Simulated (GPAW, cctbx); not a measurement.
# CaGa2GeSe4: deformation density and structure factors from DFT

Question: by how much does bonding change the X-ray structure factors of CaGa2GeSe4, and what does a routine refinement make of it?

The cell comes from substitution in a known structure type and wasn't matched to any measured phase. All numbers below are calculated.

### 1. Find the equilibrium geometry

The density hangs on the geometry, so cell and atoms are relaxed first, with the symmetry held. The cutoff is set higher than for the density because stress converges slowly with plane waves.

Settings: GPAW 26.7.0, PBE, 570 eV, 3×3×3 k-points, Fermi–Dirac width 0.05 eV, BFGS to 0.03 eV/Å.

```text
cell
1.0
    -4.091500000    4.091500000    3.426000000
     4.091500000   -4.091500000    3.426000000
     4.091500000    4.091500000   -3.426000000
Se Ge Ga Ca
4 1 2 1
Direct
0.398400000 0.048000000 0.000000000
0.601600000 0.601600000 0.649600000
0.048000000 0.398400000 0.000000000
0.952000000 0.952000000 0.350400000
0.000000000 0.000000000 0.000000000
0.000000000 0.500000000 0.500000000
0.500000000 0.000000000 0.500000000
0.500000000 0.500000000 0.000000000
```

```console
$ OMP_NUM_THREADS=1 mpirun -n 4 gpaw python run.py > gpaw.log
```

```text
BFGS:    0      -30.654038        1.003279
BFGS:    1      -30.720053        0.933970
BFGS:    2      -31.072974        0.343677
BFGS:    3      -31.081088        0.275435
...
BFGS:   16      -31.345890        0.076483
BFGS:   17      -31.348940        0.054616
BFGS:   18      -31.350026        0.016888
cell  6.4128 6.4128 6.4128  108.39 108.39 111.65
volume 202.791 A^3, largest force 0.010 eV/A, largest stress 0.10 GPa
```

After 18 steps the volume has changed by -11.6 % and the energy by -0.696 eV; the largest stress left is 0.10 GPa. It took 2.9 min on 4 cores of Arm Neoverse V1 (shared host), peak memory 1.2 GiB.

Relaxed structure: I-42m (no. 121), a = 7.5030 Å, b = 7.5030 Å, c = 7.2045 Å, α = 90.00°, β = 90.00°, γ = 90.00°.

```csv
atom,mult.,x,y,z
Se1,8,0.8161,0.1839,0.1966
Ge1,2,0,0,0
Ga1,4,1/2,0,0
Ca1,2,0,0,1/2
```

### 2. Density and charge transfer

X-rays see the whole electron density, so the PAW density is rebuilt with its core regions. Subtracting spherical free atoms from the same code cancels the cores and leaves the deformation density Δρ, the part due to bonding.

Settings: PBE, 450 eV, 4×4×4 k-points, Fermi–Dirac width 0.05 eV; primitive cell of 8 atoms.

```console
$ OMP_NUM_THREADS=1 mpirun -n 4 gpaw python run.py > gpaw.log
```

```text
|iter:   1|       0s |  -31.699674 | -0.24 |       |
|iter:   2|       1s |  -31.706976 | -1.50 | -1.07 |
|iter:   3|       2s |  -31.389933 | -1.77 | -1.11 |
...
|iter:   8|       8s |  -31.293854c| -6.25 | -3.29 |
|iter:   9|       9s |  -31.293856c| -7.46c| -3.90 |
|iter:  10|       9s |  -31.293856c| -7.81c| -4.63c|
```

```text
grid (64, 64, 64)  electrons 250.000  moved by bonding 1.491 e
deformation density beyond 0.5 A of the nuclei: max 0.120, min -0.089 e/A^3
atom        x       y       z   Voronoi charge  moment
Se1    0.3805  0.0128  0.0000     -0.194       0.00
Se2    0.6195  0.6195  0.6322     -0.194       0.00
Se3    0.0128  0.3805  0.0000     -0.194       0.00
Se4    0.9872  0.9872  0.3678     -0.194       0.00
Ge5    0.0000  0.0000  0.0000      0.200       0.00
Ga6    0.0000  0.5000  0.5000      0.189       0.00
Ga7    0.5000  0.0000  0.5000      0.189       0.00
Ca8    0.5000  0.5000  0.0000      0.197       0.00
mean inner potential of superposed free atoms 14.120 V
total magnetic moment 0.000 muB
```

Deformation density in a plane through the shortest contact of the Se atom at the origin, in 0.01 e/Å³ (clipped at ±99); x from -1.6 to 4.0 Å, y from 2.4 down to -2.4 Å:

```text
  0  -2  -2   0   2  -2   2   0   1   5   7   3   .   .   1   5
  0  -1  -2  -1   1   2   0  -1   0   2   3  -4   .   .   0   4
  0  -1  -1   1   3   3   1  -1  -1   1   3   3  -3  -5  -2   1
  0   0   1   4   7   6   3   1  -1   0   4  10  11   6   2   0
 -1  -1   0   5   7   5   3   3   1  -3  -3   1   5   4   1  -1
 -1  -2  -3   0   .  -4  -4   7   6  -4  -4   .  -5  -4  -3  -2
 -2  -3  -4   0   .   .  -7   9   9  -4   .   .  -3  -7  -4  -2
 -1  -2  -1   2   .  -4  -4   7   6  -4  -3   .  -6  -5  -3  -2
 -1  -1   1   4   5   1   0   2   1  -4  -7  -6  -4  -2  -1  -1
 -1  -1   1   2   3   1   0   0  -1  -3  -4  -3  -2  -1  -1  -1
 -2  -2  -1   0   0   0   0  -1  -1  -2  -2  -2  -1  -1  -1  -2
 -2  -2  -2  -1  -1   0  -1  -1  -1  -1  -1  -1  -1  -2  -2  -1
  5  -1  -2  -1   0   0  -1  -2  -2  -1  -1  -1  -2  -2  -1   2
```

Atoms in or within 0.15 Å of the plane: Se (0.0, 0.0), Se (3.2, 2.3), Ge (2.4, 0.0) Å. Dots mark points within about 0.45 Å of a nucleus; large values next to them are atomic features.

Se gains most (-0.19 e) and Ge loses most (+0.20 e); Se is the most electronegative element, but the order of the others doesn't follow electronegativity. Such charges fall far short of formal ones, since overlapping free atoms already put density on their neighbours. Along the shortest contact from the Se atom at the map's origin, Se–Ge at 2.41 Å, Δρ is +0.12 e/Å³ at the midpoint: a bond charge, the mark of covalency. At the midpoints of other shortest contacts it is +0.04 (Se–Ca, 2.93 Å) and +0.02 (Se–Ga, 3.09 Å) e/Å³. Point values carry grid noise of about 0.01 e/Å³. The run needed 10 iterations, 16 s.

### 3. Structure factors

The Fourier components of Δρ, added to those of the free atoms, give the static X-ray structure factors; the Mott–Bethe relation turns them into the Fourier components V of the potential that fast electrons feel.

```text
static structure factors of the conventional cell: F in electrons, V (Mott-Bethe) in volts
   h  k  l      d  |F| table  |F| free   |F| DFT   change   |V| free  |V| DFT  change %
   1  1  0  5.3054    20.333    20.433    20.757    0.323     1.232    1.129     -8.3
   1  0  1  5.1967    58.055    57.924    57.874   -0.050     0.668    0.683      2.3
   2  0  0  3.7515    36.922    37.092    36.581   -0.512     1.196    1.277      6.8
   0  0  2  3.6023    10.687    10.832     9.761   -1.071     0.592    0.749     26.5
   2  1  1  3.0417   145.572   145.669   146.505    0.836     2.938    2.847     -3.1
   1  1  2  2.9802   127.908   127.986   128.585    0.599     2.408    2.348     -2.5
   2  2  0  2.6527   282.378   282.439   282.318   -0.122     5.504    5.513      0.2
   2  0  2  2.5983   296.765   296.809   296.696   -0.114     5.714    5.722      0.2
   3  1  0  2.3727   100.973   100.880   100.668   -0.212     1.474    1.488      0.9
   3  0  1  2.3627    43.736    43.800    43.799   -0.001     1.073    1.073      0.0
   1  0  3  2.2872    49.242    49.316    49.078   -0.238     1.146    1.160      1.2
   2  2  2  2.1360   119.649   119.355   119.485    0.130     2.111    2.103     -0.3
   3  2  1  1.9992    77.710    77.606    77.208   -0.398     1.074    1.092      1.7
   3  1  2  1.9815    54.324    54.497    54.524    0.027     1.090    1.089     -0.0
```

The largest X-ray change is -1.07 e on 002, 9.9 % of |F|. For electrons V goes as (Z − F)/g², so a change of F counts against Z − F, which is small at low angle and wherever the atoms' terms cancel: |V| of 002 moves by +26.5 % (0.59 to 0.75 V) against -9.9 % in |F|. The last three rows still change by up to 0.40 e; the table stops while the angles are still low. The tabulated Hartree–Fock atoms differ from the free DFT atoms by up to 0.29 e, so the choice of reference atom matters too.

### 4. What a spherical-atom refinement makes of it

Routine crystallography fits spherical atoms. To see the bias, intensities are simulated from tabulated atoms plus the DFT change ΔF, so that bonding alone can misfit (9300 reflections of the full sphere, merged to the counts below, to 0.45 Å, 1 % proportional noise plus counting noise, assumed isotropic U as listed, Δρ smeared by the mean U) and refined with cctbx over different ranges.

```csv
range,data,R1,GooF,U Se1 (true 0.0048),U Ge1 (true 0.0049),U Ga1 (true 0.005),U Ca1 (true 0.0058),largest shift (Å),"Δρ max, min (e/Å³)"
all data,1241,0.0047,0.96,0.0048,0.0049,0.0050,0.0058,0.0001,"0.22, -0.23"
"low resolution, d > 0.84",206,0.0032,1.04,0.0047,0.0048,0.0049,0.0059,0.0002,"0.12, -0.09"
"high order, d < 0.75",959,0.0057,0.95,0.0048,0.0049,0.0050,0.0058,0.0001,"0.24, -0.16"
"occupancies free, d > 0.7",342,0.0033,1.00,0.0048,0.0047,0.0050,0.0060,0.0001,"0.17, -0.11"
```

With all data GooF is 0.96, so at this noise the bonding hardly shows; the top residual peak, near noise level, lies 1.80 Å from Ga and 1.80 Å from Ga. No U is off by more than 3 s.u. at low resolution. With Se1 held at 1 and the scale free, the other occupancies refine to Ge1 0.996(0.001), Ga1 1.000(0.001) and Ca1 1.000(0.002), on sites that are all full: they absorb part of the misfit, and only ratios to the fixed site mean anything.

### 5. Answer

Bonding moves 1.49 e in the primitive cell of CaGa2GeSe4 and changes the structure factors of the conventional cell in the table above by at most 1.07 e (002, 9.9 %). The shortest bond, Se–Ge, has Δρ = +0.12 e/Å³ at its midpoint, a covalent bond charge. With all data GooF is 0.96, so at this noise the bonding hardly shows. Limits: static density, frozen cores, no spin–orbit coupling.

[Outputs are excerpts: Python notices, other lines and further rows are left out; steps that failed or that the build refused (PBEsol, TPSS) are not shown.]

[Logs are printed without paths, hosts, clocks, repeated set-up lines and the standing remarks that a program may print on its own settings, such as how far it seeks lower states.]
